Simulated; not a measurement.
## H on Mo(110): change of the work function

How does H on the hollow site change the work function of Mo(110) as the layer fills?

Main program and level: unnamed code; plane-wave DFT, PBE, built-in PAW.

### 1. The structure

The cell holds 4 atoms: 4 Mo. Cell: a = 2.728 Å, b = 2.728 Å, c = 24.682 Å, α = 90.0°, β = 90.0°, γ = 70.5°. Vacuum lies along c.

### 2. The clean slab

The bare slab comes first, as the zero from which every change is counted. The two lowest layers are held at bulk places and the upper ones relax. The dipole correction removes the false field that a one-sided slab makes across the periodic vacuum, so each face gets a flat vacuum level of its own.

input.yaml

```yaml
crystal:
  lattice:
    - [2.2273863607, -1.575, 0.0]
    - [2.2273863607, 1.575, 0.0]
    - [0.0, 0.0, 24.6821590822]
  atoms:
    - { symbol: Mo, position: [0.0, 0.0, 0.3646358477] }
    - { symbol: Mo, position: [0.5, 0.5, 0.4548786159] }
    - { symbol: Mo, position: [0.0, 0.0, 0.5451213841] }
    - { symbol: Mo, position: [0.5, 0.5, 0.6353641523] }
kpoints:
  mp_grid: { grid: [12, 12, 1] }
hamiltonian:
  xc: pbe
scf:
  occupations: { method: fermi_dirac, width: 0.1 }
  convergence: { dr2_threshold: 1.0e-08 }
efield:
  axis: 3
  dipole_correction: true
  ramp_position: 0.97
  ramp_width: 0.06
relax:
  f_tol: 0.02
  max_steps: 60
  constraints: [{ sites: [0, 1] }]
output:
  write_potential: true
  write_density: true
  volumetric_format: npy
```

Launch:

```sh
dft run input.yaml --threads 4 --pin off --max-ram 6144MiB --backend cpu --events-out ev --progress --plain --runs-dir out
```

Numbers of over 12 decimals in the logs are rounded to 6 here.

The log of the run:

```text
Engine: dft, aarch64-unknown-linux-gnu
Pseudopotentials: kind: paw
Pseudopotential: Mo, paw, valence charge 14, recommended cutoff 420 eV (normal), Mo.paw
Functional definition: PBE
  parameter kappa = 0.804
  parameter beta = 0.066725
  exchange = pbe_x(kappa = kappa, mu = beta*pi^2/3)
  correlation = pbe_c(beta = beta)
Crystal: 4 atoms, lattice volume = 173.177 Å³
Basis set: ecut = 420 eV, 3445 PW (Γ), exchange–correlation on 40×40×360 points (8 copies of the dense FFT grid, shifted against one another)
Bands: 34, of which v1, the nominal top of the filled ones, is band 28 counted from 1 (27 counted from 0)
Symmetry: 4 space group operations
k-points: 43 of 144
Non-local potential: Mo, projectors of the file, l = 0: 3, l = 1: 2, l = 2: 2, l = 3: 1
PAW form: soft (Blöchl's): semilocal exchange-correlation on the pseudo side does not see the compensation charge
PAW one-centre angular grid: Mo, 590 points (default); XC on 64 Gauss nodes
Initial density: superposition of atomic densities (neutral atoms: chi_scale 0, normalization atom), corrected by the library's trained network
Initial wavefunctions: pseudopotential atomic-orbital guess
Functional: x = pbe(κ = 0.804, μ = 0.219515), c = pbe(β = 0.066725)
SCF iter   1: F=—  HF=-19821.647128 eV  |F-HF|=—  |Δ(HF+E_count)|=         —  Δρ=3.78e-3  dr2=1.40e-1  ethr=1.77e-3  p=-0.000 e·Å  D=-4.77e-14 V/Å  ΔV_dip=0.00 eV  dr2_dipole=1.17e-6  V_vac-E_F(+/−)=4.86/4.86 eV  ⟨swp⟩=8.9  Hψ=15645  notcnv=0  defer=5
efield: sawtooth ramp at fractional position 0.9700 (set: `efield.ramp_position`, or a place that a band, a saddle search or an elastic batch's reference lends), width 0.0600; the density the first Hamiltonian is built on has a dipole p = -0.000 e·Å; the dipole correction subtracts the counter field D = -4.77e-14 V/Å, which shifts the + side's vacuum level by +0.00 eV against the − side's; the planar-averaged density in the ramp window peaks in size at 1.4e-5 e/Å³
automatic band count: the SCF goes on with 40 bands, as 34 were too few: the levels above may hold too much charge
preconditioner: auto → LDOS  [metal: Δε(μ)=0.026 eV  Ē_g=5.170 eV  σ=0.100 eV  W_gap=0.07  n_scr=16 (ndim 8)  ℏωp=13.8 eV  f_vac=0.563  D(μ)=3.57/eV (n_scr^D=14)  β→1.0]
SCF iter   2: F=—  HF=-19821.643445 eV  |F-HF|=—  |Δ(HF+E_count)|=   3.68e-3  Δρ=1.93e-3  dr2=1.96e-2  ethr=2.50e-4  p=0.000 e·Å  D=4.94e-6 V/Å  ΔV_dip=-0.00 eV  dr2_dipole=1.04e-6  V_vac-E_F(+/−)=4.70/4.70 eV  ⟨swp⟩=2.1  Hψ=2763  notcnv=0  defer=21
SCF iter   3: F=—  HF=-19821.641435 eV  |F-HF|=—  |Δ(HF+E_count)|=   2.01e-3  Δρ=5.02e-4  dr2=1.45e-3  ethr=3.50e-5  p=0.000 e·Å  D=3.71e-6 V/Å  ΔV_dip=-0.00 eV  dr2_dipole=1.26e-7  V_vac-E_F(+/−)=4.72/4.72 eV  ⟨swp⟩=2.2  Hψ=2388  notcnv=0  defer=21
SCF iter   4: F=—  HF=-19821.641192 eV  |F-HF|=—  |Δ(HF+E_count)|=   2.43e-4  Δρ=1.36e-4  dr2=7.48e-5  ethr=2.60e-6  p=0.000 e·Å  D=1.73e-6 V/Å  ΔV_dip=-0.00 eV  dr2_dipole=3.25e-8  V_vac-E_F(+/−)=4.71/4.71 eV  ⟨swp⟩=3.0  Hψ=2598  notcnv=0  defer=21
SCF iter   5: F=—  HF=-19821.641218 eV  |F-HF|=—  |Δ(HF+E_count)|=   2.63e-5  Δρ=3.96e-5  dr2=6.14e-6  ethr=1.34e-7  p=0.000 e·Å  D=1.87e-7 V/Å  ΔV_dip=-0.00 eV  dr2_dipole=7.65e-10  V_vac-E_F(+/−)=4.70/4.70 eV  ⟨swp⟩=2.6  Hψ=2473  notcnv=0  defer=21
SCF iter   6: F=—  HF=-19821.641292 eV  |F-HF|=—  |Δ(HF+E_count)|=   7.41e-5  Δρ=1.55e-5  dr2=8.69e-7  ethr=1.10e-8  p=-0.000 e·Å  D=-9.80e-8 V/Å  ΔV_dip=0.00 eV  dr2_dipole=2.52e-12  V_vac-E_F(+/−)=4.70/4.70 eV  ⟨swp⟩=2.1  Hψ=2413  notcnv=0  defer=21
SCF iter   7: F=—  HF=-19821.641293 eV  |F-HF|=—  |Δ(HF+E_count)|=   4.78e-7  Δρ=4.02e-6  dr2=7.37e-8  ethr=1.55e-9  p=-0.000 e·Å  D=-1.26e-7 V/Å  ΔV_dip=0.00 eV  dr2_dipole=3.54e-11  V_vac-E_F(+/−)=4.69/4.69 eV  ⟨swp⟩=2.1  Hψ=2303  notcnv=0  defer=21
SCF iter   8: F=-19821.641293 eV  HF=-19821.641293 eV  |F-HF|=4.35e-9  |Δ(HF+E_count)|=   8.38e-8  Δρ=1.47e-6  dr2=6.61e-9  ethr=1.79e-11  p=-0.000 e·Å  D=-2.54e-8 V/Å  ΔV_dip=0.00 eV  dr2_dipole=1.82e-12  V_vac-E_F(+/−)=4.69/4.69 eV  ⟨swp⟩=10.7  Hψ=11443  notcnv=0
SCF 1 converged in 8 iterations: F = -19821.641293 eV  dr2 = 6.61e-9
  greatest PAW one-centre occupation: 0.998 electrons in one spin orbital (limit 2), on the Mo atom at site 0 (counted from 0), in its partial waves of l = 0
relax step   1: F+E_penalty+E_count = -19821.64129266 eV  Δ(F+E_penalty+E_count) = +0.000e0 eV  max|allowed force component| = 6.071e-1 eV/Å  Δτ_max = 0.0000 Å  (8 SCF iters, accepted)
Bands: 40, of which v1, the nominal top of the filled ones, is band 28 counted from 1 (27 counted from 0)
Initial density: handed on by an earlier stage of this run
Initial wavefunctions: those handed on with the density
iter 1 solved again at ethr=6.81e-4 eV; its pass at ethr=3.10e-3 eV (dr2=3.81e-1 eV) is discarded
SCF iter   1: F=—  HF=-19821.655298 eV  |F-HF|=—  |Δ(HF+E_count)|=         —  Δρ=9.01e-3  dr2=3.79e-1  ethr=6.81e-4  p=0.000 e·Å  D=7.10e-7 V/Å  ΔV_dip=-0.00 eV  dr2_dipole=2.16e-3  V_vac-E_F(+/−)=4.71/4.71 eV  ⟨swp⟩=1.6  Hψ=6582  notcnv=0  defer=26
efield: sawtooth ramp at fractional position 0.9700 (set: `efield.ramp_position`, or a place that a band, a saddle search or an elastic batch's reference lends), width 0.0600; the density the first Hamiltonian is built on has a dipole p = 0.000 e·Å; the dipole correction subtracts the counter field D = 7.10e-7 V/Å, which shifts the + side's vacuum level by -0.00 eV against the − side's; the planar-averaged density in the ramp window peaks in size at 3.6e-6 e/Å³
preconditioner: auto → LDOS  [metal: Δε(μ)=0.032 eV  Ē_g=5.280 eV  σ=0.100 eV  W_gap=0.08  n_scr=16 (ndim 8)  ℏωp=13.8 eV  f_vac=0.569  D(μ)=3.64/eV (n_scr^D=14)  β→1.0]
SCF iter   2: F=—  HF=-19821.637649 eV  |F-HF|=—  |Δ(HF+E_count)|=   1.76e-2  Δρ=4.01e-3  dr2=1.08e-1  ethr=6.78e-4  p=0.007 e·Å  D=7.44e-3 V/Å  ΔV_dip=-0.18 eV  dr2_dipole=1.22e-3  V_vac-E_F(+/−)=4.51/4.69 eV  ⟨swp⟩=2.3  Hψ=2710  notcnv=0  defer=26
SCF iter   3: F=—  HF=-19821.629265 eV  |F-HF|=—  |Δ(HF+E_count)|=   8.38e-3  Δρ=1.79e-3  dr2=1.82e-2  ethr=1.92e-4  p=0.006 e·Å  D=6.37e-3 V/Å  ΔV_dip=-0.16 eV  dr2_dipole=2.87e-4  V_vac-E_F(+/−)=4.55/4.71 eV  ⟨swp⟩=2.4  Hψ=3010  notcnv=0  defer=26
SCF iter   4: F=—  HF=-19821.625513 eV  |F-HF|=—  |Δ(HF+E_count)|=   3.75e-3  Δρ=4.20e-4  dr2=7.00e-4  ethr=3.26e-5  p=0.007 e·Å  D=7.29e-3 V/Å  ΔV_dip=-0.18 eV  dr2_dipole=1.75e-5  V_vac-E_F(+/−)=4.52/4.70 eV  ⟨swp⟩=3.0  Hψ=2790  notcnv=0  defer=26
[...]
SCF iter   2: F=—  HF=-19821.665867 eV  |F-HF|=—  |Δ(HF+E_count)|=   3.93e-3  Δρ=2.32e-3  dr2=4.41e-2  ethr=1.98e-4  p=0.006 e·Å  D=6.20e-3 V/Å  ΔV_dip=-0.15 eV  dr2_dipole=3.08e-3  V_vac-E_F(+/−)=4.55/4.71 eV  ⟨swp⟩=2.0  Hψ=2819  notcnv=0  defer=26
SCF iter   3: F=—  HF=-19821.662932 eV  |F-HF|=—  |Δ(HF+E_count)|=   2.93e-3  Δρ=8.29e-4  dr2=4.40e-3  ethr=7.87e-5  p=0.006 e·Å  D=6.03e-3 V/Å  ΔV_dip=-0.15 eV  dr2_dipole=6.38e-4  V_vac-E_F(+/−)=4.55/4.70 eV  ⟨swp⟩=2.0  Hψ=2289  notcnv=0  defer=26
SCF iter   4: F=—  HF=-19821.662281 eV  |F-HF|=—  |Δ(HF+E_count)|=   6.51e-4  Δρ=2.74e-4  dr2=4.17e-4  ethr=7.86e-6  p=0.005 e·Å  D=5.32e-3 V/Å  ΔV_dip=-0.13 eV  dr2_dipole=6.02e-5  V_vac-E_F(+/−)=4.57/4.70 eV  ⟨swp⟩=3.5  Hψ=3103  notcnv=0  defer=26
SCF iter   5: F=—  HF=-19821.662247 eV  |F-HF|=—  |Δ(HF+E_count)|=   3.44e-5  Δρ=7.82e-5  dr2=1.95e-5  ethr=7.44e-7  p=0.005 e·Å  D=5.03e-3 V/Å  ΔV_dip=-0.12 eV  dr2_dipole=1.52e-6  V_vac-E_F(+/−)=4.57/4.70 eV  ⟨swp⟩=2.5  Hψ=2528  notcnv=0  defer=26
SCF iter   6: F=—  HF=-19821.662255 eV  |F-HF|=—  |Δ(HF+E_count)|=   8.41e-6  Δρ=2.97e-5  dr2=1.83e-6  ethr=3.48e-8  p=0.005 e·Å  D=4.92e-3 V/Å  ΔV_dip=-0.12 eV  dr2_dipole=6.07e-9  V_vac-E_F(+/−)=4.57/4.70 eV  ⟨swp⟩=2.1  Hψ=2353  notcnv=0  defer=26
SCF iter   7: F=—  HF=-19821.662328 eV  |F-HF|=—  |Δ(HF+E_count)|=   7.26e-5  Δρ=1.27e-5  dr2=5.23e-7  ethr=3.28e-9  p=0.005 e·Å  D=4.84e-3 V/Å  ΔV_dip=-0.12 eV  dr2_dipole=2.79e-8  V_vac-E_F(+/−)=4.58/4.70 eV  ⟨swp⟩=2.2  Hψ=2457  notcnv=0  defer=26
SCF iter   8: F=—  HF=-19821.662328 eV  |F-HF|=—  |Δ(HF+E_count)|=   8.18e-8  Δρ=2.77e-6  dr2=3.21e-8  ethr=9.33e-10  p=0.005 e·Å  D=4.83e-3 V/Å  ΔV_dip=-0.12 eV  dr2_dipole=1.62e-9  V_vac-E_F(+/−)=4.58/4.70 eV  ⟨swp⟩=2.8  Hψ=3060  notcnv=0  defer=26
SCF iter   9: F=-19821.662328 eV  HF=-19821.662328 eV  |F-HF|=6.61e-9  |Δ(HF+E_count)|=   1.92e-8  Δρ=8.01e-7  dr2=1.26e-9  ethr=1.79e-11  p=0.005 e·Å  D=4.82e-3 V/Å  ΔV_dip=-0.12 eV  dr2_dipole=8.80e-14  V_vac-E_F(+/−)=4.58/4.70 eV  ⟨swp⟩=10.0  Hψ=11105  notcnv=0
SCF 3 converged in 9 iterations: F = -19821.662328 eV  dr2 = 1.26e-9
relax step   3: F+E_penalty+E_count = -19821.66232783 eV  Δ(F+E_penalty+E_count) = -2.104e-2 eV  max|allowed force component| = 1.718e-1 eV/Å  Δτ_max = 0.0695 Å  (9 SCF iters, accepted)
SCF iter   1: F=—  HF=-19821.663910 eV  |F-HF|=—  |Δ(HF+E_count)|=         —  Δρ=8.39e-4  dr2=3.50e-3  ethr=6.23e-5  p=0.005 e·Å  D=4.82e-3 V/Å  ΔV_dip=-0.12 eV  dr2_dipole=1.17e-4  V_vac-E_F(+/−)=4.57/4.69 eV  ⟨swp⟩=2.4  Hψ=3395  notcnv=0  defer=26
efield: sawtooth ramp at fractional position 0.9700 (set: `efield.ramp_position`, or a place that a band, a saddle search or an elastic batch's reference lends), width 0.0600; the density the first Hamiltonian is built on has a dipole p = 0.005 e·Å; the dipole correction subtracts the counter field D = 4.82e-3 V/Å, which shifts the + side's vacuum level by -0.12 eV against the − side's; the planar-averaged density in the ramp window peaks in size at 4.2e-6 e/Å³
preconditioner: auto → LDOS  [metal: Δε(μ)=0.010 eV  Ē_g=5.198 eV  σ=0.100 eV  W_gap=0.02  n_scr=16 (ndim 8)  ℏωp=13.8 eV  f_vac=0.567  D(μ)=3.47/eV (n_scr^D=14)  β→1.0]
SCF iter   2: F=—  HF=-19821.663782 eV  |F-HF|=—  |Δ(HF+E_count)|=   1.29e-4  Δρ=4.26e-4  dr2=1.37e-3  ethr=6.24e-6  p=0.004 e·Å  D=4.06e-3 V/Å  ΔV_dip=-0.10 eV  dr2_dipole=2.10e-5  V_vac-E_F(+/−)=4.60/4.70 eV  ⟨swp⟩=2.0  Hψ=2569  notcnv=0  defer=26
SCF iter   3: F=—  HF=-19821.663686 eV  |F-HF|=—  |Δ(HF+E_count)|=   9.57e-5  Δρ=1.70e-4  dr2=1.67e-4  ethr=2.44e-6  p=0.004 e·Å  D=4.18e-3 V/Å  ΔV_dip=-0.10 eV  dr2_dipole=3.14e-6  V_vac-E_F(+/−)=4.59/4.69 eV  ⟨swp⟩=2.0  Hψ=2242  notcnv=0  defer=26
SCF iter   4: F=—  HF=-19821.663652 eV  |F-HF|=—  |Δ(HF+E_count)|=   3.40e-5  Δρ=4.02e-5  dr2=5.53e-6  ethr=2.98e-7  p=0.004 e·Å  D=4.07e-3 V/Å  ΔV_dip=-0.10 eV  dr2_dipole=5.64e-7  V_vac-E_F(+/−)=4.60/4.70 eV  ⟨swp⟩=3.4  Hψ=3040  notcnv=0  defer=26
SCF iter   5: F=—  HF=-19821.663725 eV  |F-HF|=—  |Δ(HF+E_count)|=   7.28e-5  Δρ=1.23e-5  dr2=5.70e-7  ethr=9.88e-9  p=0.004 e·Å  D=3.99e-3 V/Å  ΔV_dip=-0.10 eV  dr2_dipole=4.14e-8  V_vac-E_F(+/−)=4.60/4.70 eV  ⟨swp⟩=2.7  Hψ=2634  notcnv=0  defer=26
SCF iter   6: F=—  HF=-19821.663725 eV  |F-HF|=—  |Δ(HF+E_count)|=   2.09e-7  Δρ=3.79e-6  dr2=5.80e-8  ethr=1.02e-9  p=0.004 e·Å  D=3.95e-3 V/Å  ΔV_dip=-0.10 eV  dr2_dipole=2.21e-9  V_vac-E_F(+/−)=4.60/4.70 eV  ⟨swp⟩=2.3  Hψ=2338  notcnv=0  defer=26
SCF iter   7: F=-19821.663725 eV  HF=-19821.663725 eV  |F-HF|=3.94e-9  |Δ(HF+E_count)|=   3.95e-8  Δρ=1.56e-6  dr2=8.46e-9  ethr=1.79e-11  p=0.004 e·Å  D=3.94e-3 V/Å  ΔV_dip=-0.10 eV  dr2_dipole=2.54e-10  V_vac-E_F(+/−)=4.60/4.70 eV  ⟨swp⟩=10.8  Hψ=11522  notcnv=0
SCF 4 converged in 7 iterations: F = -19821.663725 eV  dr2 = 8.46e-9
relax step   4: F+E_penalty+E_count = -19821.66372504 eV  Δ(F+E_penalty+E_count) = -1.397e-3 eV  max|allowed force component| = 6.160e-3 eV/Å  Δτ_max = 0.0105 Å  (7 SCF iters, accepted)
NSCF: frozen V_eff on 43 k-points
the band table was solved once a step of the walk had ended and its energy, with any forces and stress, was formed, with the checks that follow a solve (8311 applications of the Hamiltonian). They found nothing against the state; the energy, forces and stress were not computed again (output.eigenvalues in the input reference)
SCF converged after 7 iterations
Free energy (F): -19821.663725 eV
Harris-Foulkes:  -19821.663725 eV  (|F-HF|=3.94e-9)
Internal energy: -19821.546906 eV  (E = F + TS)
E sigma→0 (E₀):  -19821.605316 eV
Entropy (-TS):   -0.116819 eV (-29.205 meV/atom)
Fermi energy:    4.749028 eV
Dipole field:    D = 0.003959 V/Å  (p = 0.003789 e·Å, saw-weighted, corrected)
Work function:   Φ+ = 4.5981 eV   Φ− = 4.6959 eV
Levels:          The Fermi level and band energies are counted from a zero that moves with the ramp; work functions are not
--- Per-component energies (eV) ---
  E_band       = -1128.803111
  E_kinetic    = 1758.636080
  E_local      = -73076.345041  (includes V_loc(G=0)·N_el)
  E_nonlocal   = 573.008628
  E_hartree    = 35551.715061
  E_xc         = -730.509319
  E_vxc        = -911.323819  (∫ρ·V_xc dr)
  E_paw        = -12805.328644  (= ΣΔE_a)
  E_vpaw       = -576.218630  (= ΣTr[D̂ρ^β])
  E_aug_tail   = 0.000170  (compensation charges beyond the density's cutoff)
  E_efield     = 0.000007  (sawtooth field / dipole correction)
  E_vefield    = 0.002053  (∫n·V_field dr)
  E_ewald      = 28907.276150
  E_smearing   = -0.116819  (= −TS)
  E_closure    = -0.000000  (closes the sum)
  Σ components = -19821.663725   (vs F -19821.663725, Δ=0.00e0)
--- Forces (eV/Å), atoms counted from 1 ---
  atom   1  Mo     0.00000000     0.00000000     0.48968418
  atom   2  Mo     0.00000000    -0.00000000    -0.48732710
  atom   3  Mo     0.00000000    -0.00000000    -0.00615965
  atom   4  Mo     0.00000000     0.00000000     0.00374722
  max |Σ_I F_I| component: 5.54e-5 eV/Å
--- Band table (eV; the first three rows and the last of 43) ---
  k-point 0: bands = [... 24 lower, 3.2679, 3.3587, 3.5222, 3.7666, 4.8655, 5.1015, 5.8499, 5.9160, ... 8 higher]
  k-point 1: bands = [... 24 lower, 3.1262, 3.2374, 3.5562, 3.9741, 4.5550, 5.1890, 5.4643, 5.7715, ... 8 higher]
  k-point 2: bands = [... 24 lower, 2.9540, 3.0742, 3.7021, 3.9784, 4.4501, 4.6794, 5.6510, 5.7078, ... 8 higher]
  k-point 42: bands = [... 24 lower, 3.2412, 5.2680, 5.2859, 5.5507, 5.7353, 6.1980, 7.4154, 7.7054, ... 8 higher]
--- Relaxed structure (4 steps of the walk, 3 accepted, 0 SCFs on fresh bases) ---
  F+E_penalty+E_count = -19821.66372504 eV   max|allowed force component| = 6.160e-3 eV/Å
  atoms:
    - { symbol: Mo, position: [0.0, 0.0, 0.364636] }
    - { symbol: Mo, position: [0.500000, 0.500000, 0.454879] }
    - { symbol: Mo, position: [-3.918100186470955e-19, 3.918100186470955e-19, 0.546022] }
    - { symbol: Mo, position: [0.500000, 0.500000, 0.632974] }
```

The job ended after 20 s (4 threads of Arm Neoverse V2, shared host; peak memory 0.58 GiB; 78 s of CPU time).

The steps of the relaxation:

| step | energy less that of the first step (eV) | largest force component (eV/Å) |
| --- | --- | --- |
| 1 | 0.0000 | 0.6071 |
| 2 | 0.0156 | 0.8030 |
| 3 | -0.0210 | 0.1718 |
| 4 | -0.0224 | 0.0062 |

Relaxation step 2 was tried and not accepted.

The run keeps the 4 symmetry operations that it works with, so distortions that break them were not tested.

The atoms that moved most (Å):

| atom | dx | dy | dz | length |
| --- | --- | --- | --- | --- |
| Mo4 | 0.000 | 0.000 | -0.059 | 0.059 |
| Mo3 | 0.000 | 0.000 | 0.022 | 0.022 |

Final coordinates:

```xyz
4
Lattice="2.2274 -1.5750 0.0000 2.2274 1.5750 0.0000 0.0000 0.0000 24.6822" Properties=species:S:1:pos:R:3
Mo    0.0000    0.0000    9.0000
Mo    2.2274    0.0000   11.2274
Mo    0.0000    0.0000   13.4770
Mo    2.2274    0.0000   15.6232
```

Numbers from this step:

| Item | Value |
| --- | --- |
| energy at zero smearing | -19821.6053 eV |
| work function, upper face | 4.598 eV |
| work function, lower face | 4.696 eV |
| dipole along the normal | 0.003789 e·Å |
| step between the vacuum levels | -0.09771 eV |

Running mean over 2.227 Å of the planar mean; the ramp of the sawtooth is left out. Electron's electrostatic potential energy less the Fermi level against z:

z (Å), electron's electrostatic potential energy less the Fermi level (eV) and a bar from the least value:
```
      3.5        4.7 ##############################
      4.0        4.7 ##############################
      4.5        4.7 ##############################
      5.0        4.7 ##############################
      5.5        4.7 ##############################
      6.0        4.6 ##############################
      6.5        4.2 #############################
      7.0        3.2 ############################
      7.5       -0.1 ######################
      8.0       -6.0 #############
      8.5      -10.8 #####
      9.0      -12.4 ##
      9.5      -12.6 ##
     10.0      -12.7 ##
     10.5      -12.8 #
     11.0      -12.9 #
     11.5      -12.9 #
     12.0      -12.7 ##
     12.5      -12.7 ##
     13.0      -12.8 #
     13.5      -13.0 #
     14.0      -13.4 
     14.5      -13.7 
     15.0      -13.3 #
     15.5      -12.7 ##
     16.0      -11.5 ####
     16.5       -7.5 ##########
     17.0       -1.5 ####################
     17.5        2.6 ###########################
     18.0        4.0 #############################
     18.5        4.4 ##############################
     19.0        4.5 ##############################
     19.5        4.6 ##############################
     20.0        4.6 ##############################
     20.5        4.6 ##############################
     21.0        4.6 ##############################
     21.5        4.6 ##############################
```

The relaxation took 4 steps and lowered the energy by 0.022 eV; the largest force on the free atoms ends at 0.0062 eV/Å.

The work function of the upper face is 4.60 eV.

(Part 1 of 3 ends here.)

[Logs are printed without paths, hosts, clocks, repeated set-up lines and the standing remarks that a program may print on its own settings, such as how far it seeks lower states.]

[Hosts, paths, dates, database ids (printed as entryN), source tags and the programs' standing remarks are cut or masked in the printed files.]

[Maps of the electrostatic potential energy from the program leave out the sawtooth potential of an applied field or a dipole correction, so their vacuum need not be flat; planar profiles and work functions include it.]
